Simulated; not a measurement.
# SnSeS monolayer, Janus: phonon inputs changed

Which inputs matter for the phonons of SnSeS monolayer, Janus, and which break the run?

Calculated with an electronic-structure code; DFT PBEsol, scalar-relativistic, plane waves, PAW; PAW set soft_1.

### Step 1. Set-up

The cell holds 3 atoms: 1 Sn, 1 S and 1 Se. Its edges and angles: a = 3.724 Å, b = 3.724 Å, c = 30.000 Å, α = 90.0°, β = 90.0°, γ = 120.0°. It derives from SnSeS. Vacuum lies along c.

### Step 2. Linear response at the zone centre

The cell comes from relaxations at this level that are not shown. The zone centre comes first: it holds the modes that light can see, as far as symmetry allows. The response to a homogeneous field gives the Born charges and the dielectric tensor, and its change with displacement the Raman tensors.

input.yaml

```yaml
crystal:
  lattice:
    - [3.7243136436, 0.0, 0.0]
    - [-1.8621568218, 3.225350227, 0.0]
    - [0.0, 0.0, 30.0]
  atoms:
    - { symbol: Sn, position: [0.0, 0.0, 0.3339270161] }
    - { symbol: S, position: [0.3333333333, 0.6666666667, 0.3823748617] }
    - { symbol: Se, position: [0.6666666667, 0.3333333333, 0.280364789] }
  periodic: [true, true, false]
kpoints:
  mp_grid: { grid: [12, 12, 1] }
hamiltonian:
  xc: pbesol
  pseudopotentials: { kind: paw, paw: { folder: soft_1 }, xc_functional: pbe }
scf:
  occupations: { method: fixed }
output:
  eigenvalues: true
phonons:
  method: dfpt
  dielectric: true
  raman: true
```

Run with:

```bash
$ dft run input.yaml --threads 8 --pin off --max-ram 16384MiB --backend cpu --events-out ev --progress --plain --runs-dir out
```

Numbers of over 12 decimals in the logs are rounded to 6 here.

What it wrote:

```text
Warning: phonons.dielectric: true without phonons.rigid_motions: the static dielectric tensor ε⁰ will be withheld (ε∞, Z* and the rows of modes are given); for a crystal or a slab, whose only rigid motions are the translations, set phonons.rigid_motions: translations
Engine: dft, aarch64-unknown-linux-gnu
Pseudopotentials: kind: paw
Pseudopotential: Sn, paw, valence charge 14, recommended cutoff 420 eV (normal), soft_1/Sn.paw
Pseudopotential: S, paw, valence charge 6, recommended cutoff 420 eV (normal), soft_1/S.paw
Pseudopotential: Se, paw, valence charge 16, recommended cutoff 420 eV (normal), soft_1/Se.paw
Functional definition: PBEsol
  exchange = pbesol_x
  correlation = pbesol_c
Crystal: 3 atoms, lattice volume = 360.366 Å³
Basis set: ecut = 420 eV, 7085 PW (Γ), exchange–correlation on 50×50×432 points (8 copies of the dense FFT grid, shifted against one another)
Bands: 22, of which v1, the nominal top of the filled ones, is band 18 counted from 1 (17 counted from 0)
Symmetry: 6 space group operations
k-points: 43 of 144 (irreducible under 2 space group operations, time reversal used)
Non-local potential: Sn, projectors of the file, l = 0: 2, l = 1: 2, l = 2: 2, l = 3: 1
Non-local potential: S, projectors of the file, l = 0: 2, l = 1: 2, l = 2: 1
Non-local potential: Se, projectors of the file, l = 0: 2, l = 1: 2, l = 2: 3, l = 3: 1
PAW form: soft (Blöchl's): semilocal exchange-correlation on the pseudo side does not see the compensation charge
PAW frozen core: Sn, regenerated for the run's functional, and the local potential with it (the file was generated under x = pbe(κ = 0.804, μ = 0.219515), c = pbe(β = 0.066725))
PAW frozen core: S, regenerated for the run's functional, and the local potential with it (the file was generated under x = pbe(κ = 0.804, μ = 0.219515), c = pbe(β = 0.066725))
PAW frozen core: Se, regenerated for the run's functional, and the local potential with it (the file was generated under x = pbe(κ = 0.804, μ = 0.219515), c = pbe(β = 0.066725))
PAW one-centre angular grid: Sn, 590 points (default); XC on 64 Gauss nodes
PAW one-centre angular grid: S, 110 points (default); XC on 64 Gauss nodes
PAW one-centre angular grid: Se, 590 points (default); XC on 64 Gauss nodes
Initial density: superposition of atomic densities (neutral atoms: chi_scale 0, normalization atom)
Initial wavefunctions: pseudopotential atomic-orbital guess
Functional: x = pbesol(κ = 0.804, μ = 0.123457), c = pbesol(β = 0.046)
SCF iter   1: F=—  HF=-12260.410041 eV  |F-HF|=—  |Δ(HF+E_count)|=         —  Δρ=1.52e-2  dr2=1.26e0  ethr=3.10e-3  ⟨swp⟩=7.5  Hψ=5056  notcnv=0  defer=79
preconditioner: auto → none  [insulator: Δε(μ)=1.199 eV  Ē_g=15.397 eV  n_scr=16 (ndim 8)  ℏωp=10.0 eV  f_vac=0.768  ε∞_Penn≈1.4]
SCF iter   2: F=—  HF=-12260.122941 eV  |F-HF|=—  |Δ(HF+E_count)|=   2.87e-1  Δρ=7.92e-3  dr2=6.76e-1  ethr=3.10e-3  ⟨swp⟩=5.0  Hψ=2541  notcnv=0  defer=74
SCF iter   3: F=—  HF=-12260.218490 eV  |F-HF|=—  |Δ(HF+E_count)|=   9.55e-2  Δρ=7.14e-3  dr2=1.79e0  ethr=1.88e-3  ⟨swp⟩=5.8  Hψ=1767  notcnv=0  defer=85  recentre
SCF iter   4: F=—  HF=-12260.034986 eV  |F-HF|=—  |Δ(HF+E_count)|=   1.84e-1  Δρ=3.96e-3  dr2=1.20e-1  ethr=1.88e-3  ⟨swp⟩=5.0  Hψ=1854  notcnv=0  defer=80
SCF iter   5: F=—  HF=-12260.023359 eV  |F-HF|=—  |Δ(HF+E_count)|=   1.16e-2  Δρ=1.62e-3  dr2=6.48e-3  ethr=3.33e-4  ⟨swp⟩=3.3  Hψ=1270  notcnv=0  defer=86
SCF iter   6: F=—  HF=-12260.023677 eV  |F-HF|=—  |Δ(HF+E_count)|=   3.18e-4  Δρ=2.74e-4  dr2=3.93e-4  ethr=1.80e-5  ⟨swp⟩=5.2  Hψ=2288  notcnv=0  defer=86
SCF iter   7: F=—  HF=-12260.023589 eV  |F-HF|=—  |Δ(HF+E_count)|=   8.72e-5  Δρ=8.56e-5  dr2=7.74e-5  ethr=1.09e-6  ⟨swp⟩=2.8  Hψ=1905  notcnv=0  defer=86
SCF iter   8: F=—  HF=-12260.023581 eV  |F-HF|=—  |Δ(HF+E_count)|=   7.89e-6  Δρ=3.57e-5  dr2=1.02e-5  ethr=2.15e-7  ⟨swp⟩=3.3  Hψ=1561  notcnv=0  defer=86
SCF iter   9: F=—  HF=-12260.023581 eV  |F-HF|=—  |Δ(HF+E_count)|=   2.83e-7  Δρ=8.49e-6  dr2=4.15e-7  ethr=2.85e-8  ⟨swp⟩=2.7  Hψ=1795  notcnv=0  defer=86
SCF iter  10: F=—  HF=-12260.023625 eV  |F-HF|=—  |Δ(HF+E_count)|=   4.36e-5  Δρ=2.23e-6  dr2=1.52e-8  ethr=1.15e-9  ⟨swp⟩=4.0  Hψ=2328  notcnv=0  defer=86
SCF iter  11: F=—  HF=-12260.023625 eV  |F-HF|=—  |Δ(HF+E_count)|=   2.45e-9  Δρ=4.44e-7  dr2=4.45e-10  ethr=4.21e-11  ⟨swp⟩=3.4  Hψ=1885  notcnv=0  defer=86
SCF iter  12: F=-12260.023625 eV  HF=-12260.023625 eV  |F-HF|=1.82e-12  |Δ(HF+E_count)|=  4.42e-10  Δρ=1.16e-7  dr2=9.24e-11  ethr=1.00e-12  ⟨swp⟩=25.1  Hψ=10270  notcnv=0
SCF 1 converged in 12 iterations: F = -12260.023625 eV  dr2 = 9.24e-11
  greatest PAW one-centre occupation: 1.000 electrons in one spin orbital (limit 2), on the Se atom at site 2 (counted from 0), in its partial waves of l = 2
DFPT response loops at Γ: preconditioner auto → none (the input reference at scf.mixing.eps_inf says where Resta's filter doesn't serve); β = 0.50; Broyden in place of MSR1
── the response to a field inside a basis, on 16×16×2 k-points: an SCF that follows is theirs, and a resumed run solves both again ──
Bands: 19, of which v1, the nominal top of the filled ones, is band 18 counted from 1 (17 counted from 0)
k-points: 136 of 512 (irreducible under 2 space group operations, time reversal used)
Initial density: handed on by an earlier stage of this run
Initial wavefunctions: pseudopotential atomic-orbital guess (no wavefunctions were taken with the density)
Eigensolver: Dense (136 Hₖ)
SCF iter   1: F=—  HF=-12260.010103 eV  |F-HF|=—  |Δ(HF+E_count)|=         —  Δρ=6.40e-5  dr2=3.73e-6  ethr=1.00e-1
preconditioner: auto → none  [insulator: Δε(μ)=0.929 eV  Ē_g=6.994 eV  n_scr=16 (ndim 8)  ℏωp=7.8 eV  f_vac=0.774  ε∞_Penn≈2.3]
SCF iter   2: F=—  HF=-12260.010106 eV  |F-HF|=—  |Δ(HF+E_count)|=   3.12e-6  Δρ=3.18e-5  dr2=9.70e-7  ethr=1.04e-8
SCF iter   3: F=—  HF=-12260.010108 eV  |F-HF|=—  |Δ(HF+E_count)|=   1.96e-6  Δρ=1.39e-5  dr2=7.73e-6  ethr=2.69e-9  recentre
SCF iter   4: F=—  HF=-12260.010107 eV  |F-HF|=—  |Δ(HF+E_count)|=   8.16e-7  Δρ=4.09e-6  dr2=2.81e-7  ethr=2.69e-9
SCF iter   5: F=—  HF=-12260.010107 eV  |F-HF|=—  |Δ(HF+E_count)|=   1.45e-8  Δρ=9.42e-7  dr2=2.81e-9  ethr=7.82e-10
SCF iter   6: F=—  HF=-12260.010107 eV  |F-HF|=—  |Δ(HF+E_count)|=  5.38e-10  Δρ=3.85e-7  dr2=3.59e-10  ethr=7.79e-12
SCF iter   7: F=-12260.010107 eV  HF=-12260.010107 eV  |F-HF|=8.37e-11  |Δ(HF+E_count)|=  5.46e-11  Δρ=1.11e-7  dr2=2.16e-11  ethr=1.00e-12
SCF 1 converged in 7 iterations: F = -12260.010107 eV  dr2 = 2.16e-11
DFPT response loops at Γ: mixed as the last ones told, above
DFPT response loops at Γ: mixed as the last ones told, above
SCF converged after 12 iterations
Free energy (F): -12260.023625 eV
Harris-Foulkes:  -12260.023625 eV  (|F-HF|=1.82e-12)
Internal energy: -12260.023625 eV  (E = F + TS)
E sigma→0 (E₀):  -12260.023625 eV
Fermi energy:    -6.163824 eV
--- Per-component energies (eV) ---
  E_band       = -980.960371
  E_kinetic    = 384.696186
  E_local      = -63247.401174  (includes V_loc(G=0)·N_el)
  E_nonlocal   = -170.962979
  E_hartree    = 31415.277201
  E_xc         = -296.239941
  E_vxc        = -252.070456  (∫ρ·V_xc dr)
  E_paw        = -6976.769876  (= ΣΔE_a)
  E_vpaw       = -525.776693  (= ΣTr[D̂ρ^β])
  E_aug_tail   = -0.000087  (compensation charges beyond the density's cutoff)
  E_ewald      = 26630.021804
  E_core_change = 1.355241  (= ΣΔE_core)
  E_smearing   = -0.000000  (= −TS)
  E_closure    = -0.000000  (closes the sum)
  Σ components = -12260.023625   (vs F -12260.023625, Δ=0.00e0)
--- Band table (eV; the first three rows and the last of 43) ---
  k-point 0: bands = [... 14 lower, -7.1041, -7.1041, -6.1638, -6.1638, -4.3929, -2.9249, -1.3594, -1.3594]
  k-point 1: bands = [... 14 lower, -7.3729, -7.2657, -6.6346, -6.1744, -4.0412, -2.4743, -1.5195, -1.1848]
  k-point 2: bands = [... 14 lower, -7.6351, -7.5054, -7.2485, -6.2403, -3.7791, -2.1386, -1.0599, -0.7747]
  k-point 42: bands = [... 14 lower, -9.7473, -8.8092, -7.5299, -6.8061, -4.0501, -1.1488, -0.4201, 0.1887]
--- Phonons (Γ-DFPT): 6 representative perturbations + reference, on 43 of 144 k-points (Σ response iterations 27) ---
  k mesh reduced under 2 symmetry operations, with k and −k counted as one. Each operation leaves every solved perturbation unchanged. A smaller set is not considered because the run solves the response to a homogeneous field
  ASR residual: 2.336e-4 → 0.000e0 eV/Å²; symmetrization residual: 1.233e-5 eV/Å²
  ASR residual per site (eV/Å²): 2.34e-4 2.25e-4 1.56e-4
  Γ frequencies (cm⁻¹): 0.00 0.00 0.00 133.71 133.71 187.66 187.66 221.75 324.96
  ε∞ (high-frequency dielectric tensor):
        2.784092     0.000000     0.000000
        0.000000     2.784092     0.000000
        0.000000     0.000000     1.167620
  α∞ (the layer's polarisability for a field applied outside it; Å, Gaussian; ε∞ is over the cell's 30.000 Å):
        4.259205     0.000000     0.000000
        0.000000     4.259205     0.000000
        0.000000     0.000000     0.400163
  ε⁰ (static dielectric tensor): not given — the deck does not say what the cell's rigid motions are, and on a molecule in a box or a wire the rigid rotations would enter the sum over the modes at Γ. For a crystal or a slab, whose only rigid motions are the translations, set phonons.rigid_motions: translations.
  Born effective charges Z* (e; rows j = field, columns β = displacement):
    site 0:
         4.87330    0.00000    0.00000
         0.00000    4.87330   -0.00000
         0.00000   -0.00000    0.31465
    site 1:
        -2.40273    0.00000   -0.00000
        -0.00000   -2.40273    0.00000
        -0.00000    0.00000   -0.17375
    site 2:
        -2.47057    0.00000    0.00000
         0.00000   -2.47057    0.00000
         0.00000    0.00000   -0.14089
  Z* charge neutrality: 3.370e-3 e pre-enforcement
  solved inside a basis spanned on kpoints, on 16×16×2 k-points: ε∞ is read to err by 1.0e-2, Z* by 2.2e-2 e (field_mesh: kpoints solves on kpoints); Z* is corrected for what the basis lacks
  Raman tensors (in the event stream and the table raman_tensors.tsv): an entry may err by 6.1e0 Å², one of the second-order susceptibility by 2.5e0 pm/V (basis, points and sum rule); their sum over the sites missed zero by 1.727e-4 Å² ahead of its enforcement
  optical modes at Γ without the LO–TO term, one row a degenerate level:
      ω (cm⁻¹)  modes    IR ((D/Å)²/amu)  static Raman (Å⁴/amu)  depolarisation
        133.71      2             3.5277                18.9692           0.750
        187.66      2            17.5785                 1.4445           0.750
        221.75      1             0.0033              1022.5064           0.117
        324.96      1             0.0435                12.8530           0.077
```

The job ended after 7.8 min (8 threads of Arm Neoverse V2, shared host; peak memory 4 GiB; 59 min of CPU time).

The column dr2 measures how far the density is from self-consistency, as an energy; F and HF (Harris–Foulkes) agree once it is small.

Numbers from this step:

```
gap on the k-mesh                                       : 0.9092 eV
sum-rule residual before enforcement                    : 2.34e-4 eV/Å²
miss of the charge sum rule                             : 0.003370 e
estimated error of the dielectric tensor                : 0.01045
estimated error of the Born charges                     : 0.02187 e
point group                                             : 3m
area per atom                                           : 4.004 Å²
highest optical mode at the zone centre (no LO-TO term) : 325.0 cm⁻¹
lowest optical zone-centre mode                         : 133.7 cm⁻¹
largest Born charge (third of the trace)                : 3.354 e
```

Without the LO-TO term. Patterns of degenerate modes are one choice out of their space. Modes at Γ, with each element's share of the kinetic energy:

| mode | frequency (cm⁻¹) | symmetry | Sn % | S % | Se % |
| --- | --- | --- | --- | --- | --- |
| 1 | 0.0 | acoustic | 52 | 14 | 34 |
| 2 | 0.0 | acoustic | 52 | 14 | 34 |
| 3 | 0.0 | acoustic | 52 | 14 | 34 |
| 4 | 133.7 | E | 22 | 13 | 65 |
| 5 | 133.7 | E | 22 | 13 | 65 |
| 6 | 187.7 | E | 27 | 73 | 1 |
| 7 | 187.7 | E | 27 | 73 | 1 |
| 8 | 221.8 | A1 | 18 | 18 | 63 |
| 9 | 325.0 | A1 | 30 | 68 | 2 |

Displacements in mode 5 (133.7 cm⁻¹), the largest set to 1:
```
Sn1 -0.06 -0.47  0.00
S2  -0.10 -0.72  0.00
Se3  0.14  1.00  0.00
```

Displacements in mode 9 (325.0 cm⁻¹), the largest set to 1:
```
Sn1  0.00  0.00 -0.35
S2   0.00  0.00  1.00
Se3  0.00  0.00  0.11
```

Before it was imposed, the acoustic sum rule was missed by 2.3e-4 eV/Å² and the charge sum rule by 0.0034 e. Small misses are needed for a sound result but don't prove that mesh and cutoff are converged. The lowest optical mode is real, 134 cm⁻¹.

### Step 3. Response at finite wavevector

Stability and thermal properties need the whole zone. Linear response on a 6×6×1 q mesh gives force constants as far as a supercell of that size would, and the tensors from the zone-centre run are typed in so that the long-range dipole term is interpolated apart.

input.yaml, the sections that differ from step 2:

```yaml
phonons:
  method: dfpt
  qmesh: [6, 6, 1]
  temperatures: { t_max: 1000, t_step: 50 }
  qpath:
    path:
      - [0.0, 0.0, 0.0]
      - [0.5, 0.0, 0.0]
      - [0.33333333, 0.33333333, 0.0]
      - [0.0, 0.0, 0.0]
    npoints: 10
  isolated: true
  non_analytic_term:
    high_frequency_dielectric_tensor: [[2.7841, 0.0, 0.0], [0.0, 2.7841, 0.0], [0.0, 0.0, 1.1676]]
    born_effective_charges:
      - { species: Sn, tensor: [[4.8733, 0.0, 0.0], [0.0, 4.8733, 0.0], [0.0, 0.0, 0.3146]] }
      - { species: S, tensor: [[-2.4027, 0.0, 0.0], [0.0, -2.4027, 0.0], [0.0, 0.0, -0.1738]] }
      - { species: Se, tensor: [[-2.4706, 0.0, 0.0], [0.0, -2.4706, 0.0], [0.0, 0.0, -0.1409]] }
    source: "zone-centre run at this cell"
# crystal, kpoints, hamiltonian, scf, output: as in step 2
```

What it wrote:

```text
Warning: phonons: the dynamical matrix that this run interpolates holds no multipole term above the dipole-dipole one, and a site of this crystal is no centre of inversion, so its interpolated transverse optical and acoustic branches and sound speeds can stay off near Gamma, and the density of states and the thermodynamics with them. What a run solves at a wave vector of phonons.qpoints, Gamma apart, where the deck admits one, is free of this, and under fd what a larger phonons.supercell samples
[...]
Crystal: 3 atoms, lattice volume = 360.366 Å³
Basis set: ecut = 420 eV, 7085 PW (Γ), exchange–correlation on 50×50×432 points (8 copies of the dense FFT grid, shifted against one another)
Bands: 22, of which v1, the nominal top of the filled ones, is band 18 counted from 1 (17 counted from 0)
Symmetry: 6 space group operations
k-points: 19 of 144 (time reversal used)
[...]
SCF iter   1: F=—  HF=-12260.410101 eV  |F-HF|=—  |Δ(HF+E_count)|=         —  Δρ=1.52e-2  dr2=1.26e0  ethr=3.10e-3  ⟨swp⟩=7.4  Hψ=2233  notcnv=0  defer=36
[...]
SCF iter  14: F=-12260.023625 eV  HF=-12260.023625 eV  |F-HF|=2.73e-11  |Δ(HF+E_count)|=  1.27e-11  Δρ=1.85e-8  dr2=6.68e-12  ethr=1.00e-12  ⟨swp⟩=21.6  Hψ=4049  notcnv=0
SCF 1 converged in 14 iterations: F = -12260.023625 eV  dr2 = 6.68e-12
[...]
NSCF: frozen V_eff on 19 k-points
[...]
DFPT response loops at q = (0, 0, 0) (fractional): preconditioner auto → none (the input reference at scf.mixing.eps_inf says where Resta's filter doesn't serve); β = 0.50; Broyden in place of MSR1
[...]
SCF converged after 14 iterations
Free energy (F): -12260.023625 eV
[...]
Internal energy: -12260.023625 eV  (E = F + TS)
E sigma→0 (E₀):  -12260.023625 eV
Fermi energy:    -6.163822 eV
[...]
--- Band table (eV; the first three rows and the last of 19) ---
  k-point 0: bands = [... 14 lower, -7.1041, -7.1041, -6.1638, -6.1638, -4.3929, -2.9249, -1.3594, -1.3594]
  k-point 1: bands = [... 14 lower, -7.3729, -7.2657, -6.6346, -6.1744, -4.0412, -2.4743, -1.5195, -1.1848]
  k-point 2: bands = [... 14 lower, -7.6351, -7.5054, -7.2485, -6.2403, -3.7791, -2.1386, -1.0599, -0.7747]
  k-point 18: bands = [... 14 lower, -9.9592, -9.6750, -7.2334, -7.0781, -4.1399, -0.7588, -0.6505, 0.6385]
--- Phonons (Γ-DFPT): 6 representative perturbations + reference (Σ response iterations 25) ---
  ASR residual: 2.861e-5 → 0.000e0 eV/Å²; symmetrization residual: 8.173e-6 eV/Å²
  ASR residual per site (eV/Å²): 9.62e-6 2.24e-5 2.86e-5
  Γ frequencies (cm⁻¹): 0.00 0.00 0.00 133.71 133.71 187.66 187.66 221.75 324.96
--- Phonons (arbitrary-q DFPT): 7 irreducible q on the 6×6×1 mesh ---
  q = [0.0000, 0.0000, 0.0000] (star 1, of the zone-centre solve; hermiticity 9.20e-7, symmetrization 7.73e-12): -0.00 0.00 0.00 133.71 133.71 187.66 187.66 221.75 324.96
  q = [0.0000, 0.1667, 0.0000] (star 6, 9 solved perturbations on 78 of 144 k-point pairs; hermiticity 1.28e-6, symmetrization 1.78e-10): 18.85 44.23 75.14 133.99 166.14 191.28 212.47 251.10 302.89
[...]
q = [0.1667, 0.1667, 0.0000] (star 6, 6 solved perturbations in 666 linear systems a pass and spin channel, the states on 144 of 144 k-point pairs; hermiticity 1.19e-6, symmetrization 1.19e-10): 39.08 79.56 106.17 143.62 175.89 192.96 213.13 250.16 286.76
[...]
sum rule: each row above includes the acoustic sum rule's correction from the zone centre's row sums; it moved no ω² by more than (0.44 cm⁻¹)²
  mesh force constants: q→R imaginary residual 2.11e-18; ASR residual 2.861e-5 → 0.000e0 eV/Å²; symmetrization residual 1.066e-14 eV/Å²
  interpolated dispersion: 31 rows × 9 modes
  density of states and harmonic sums: on the 24×24×1 q-mesh, interpolated from the force constants of a 6×6×1 supercell (with the dipole–dipole term of supplied tensors)
  largest difference from the sums on the solved wave vectors: F 2.50e-2 eV, S 3.09e-5 and C_V 5.83e-6 eV/K
  zero-point energy: 0.092693 eV/cell   skipped modes (ω ≤ 0): 4, of them read as no rigid motion or as one in doubt: 1 (1.042e-2 modes/cell left out, lowest -2.60 cm⁻¹)   left out of the sums: 1.74e-3 of the cell's modes: C_V's classical limit lies that fraction below 3 k_B per atom; for a crystal, a wire or a layer, F and S can be off by more, and a phonons.interpolated_qmesh denser along its periods is the remedy for the sampling
```

It took 11 min on 8 threads; peak memory 3 GiB.

Numbers from this step:

* sum-rule residual before enforcement: 2.86e-5 eV/Å²
* lowest frequency on the path: -2.560 cm⁻¹
* highest frequency on the path or at a solved wavevector: 325 cm⁻¹
* lowest mode on the q mesh (acoustic modes at Γ apart): 18.85 cm⁻¹

Frequencies (cm⁻¹) solved at each irreducible wavevector; negative means imaginary. Frequencies by wavevector, by row:

| q in reciprocal lattice units | star | mode 1 | mode 2 | mode 3 | mode 4 | mode 5 | mode 6 | mode 7 | mode 8 | mode 9 |
| --- | --- | --- | --- | --- | --- | --- | --- | --- | --- | --- |
| 0 0 0 | 1 | 0 | 0 | 0 | 133.7 | 133.7 | 187.7 | 187.7 | 221.8 | 325 |
| 0 0.1667 0 | 6 | 18.9 | 44.2 | 75.1 | 134 | 166.1 | 191.3 | 212.5 | 251.1 | 302.9 |
| 0 0.3333 0 | 6 | 47.9 | 69.9 | 124.2 | 131.8 | 178.1 | 197.7 | 204.1 | 254.5 | 286.1 |
| 0 -0.5 0 | 3 | 63 | 77.5 | 131 | 137.1 | 171.3 | 200.7 | 206.5 | 257.8 | 281 |
| 0.1667 0.1667 0 | 6 | 39.1 | 79.6 | 106.2 | 143.6 | 175.9 | 193 | 213.1 | 250.2 | 286.8 |
| 0.1667 0.3333 0 | 12 | 58.9 | 98.3 | 127.9 | 147.4 | 171.2 | 193.5 | 220.9 | 252.2 | 276.9 |
| 0.3333 0.3333 0 | 2 | 62.6 | 113.7 | 132.5 | 158.4 | 166 | 185.5 | 237.8 | 246.1 | 271.2 |

Symmetry leaves 7 wavevectors to solve. The lowest mode among them, the acoustic zeros apart, lies at q = (0, 0.167, 0) and is real, 18.9 cm⁻¹.

[end of part 1 of 2]

[Logs are printed without paths, hosts, clocks, repeated set-up lines and the standing remarks that a program may print on its own settings, such as how far it seeks lower states.]

[Hosts, paths, dates, database ids (printed as entryN), source tags and the programs' standing remarks are cut or masked in the printed files.]
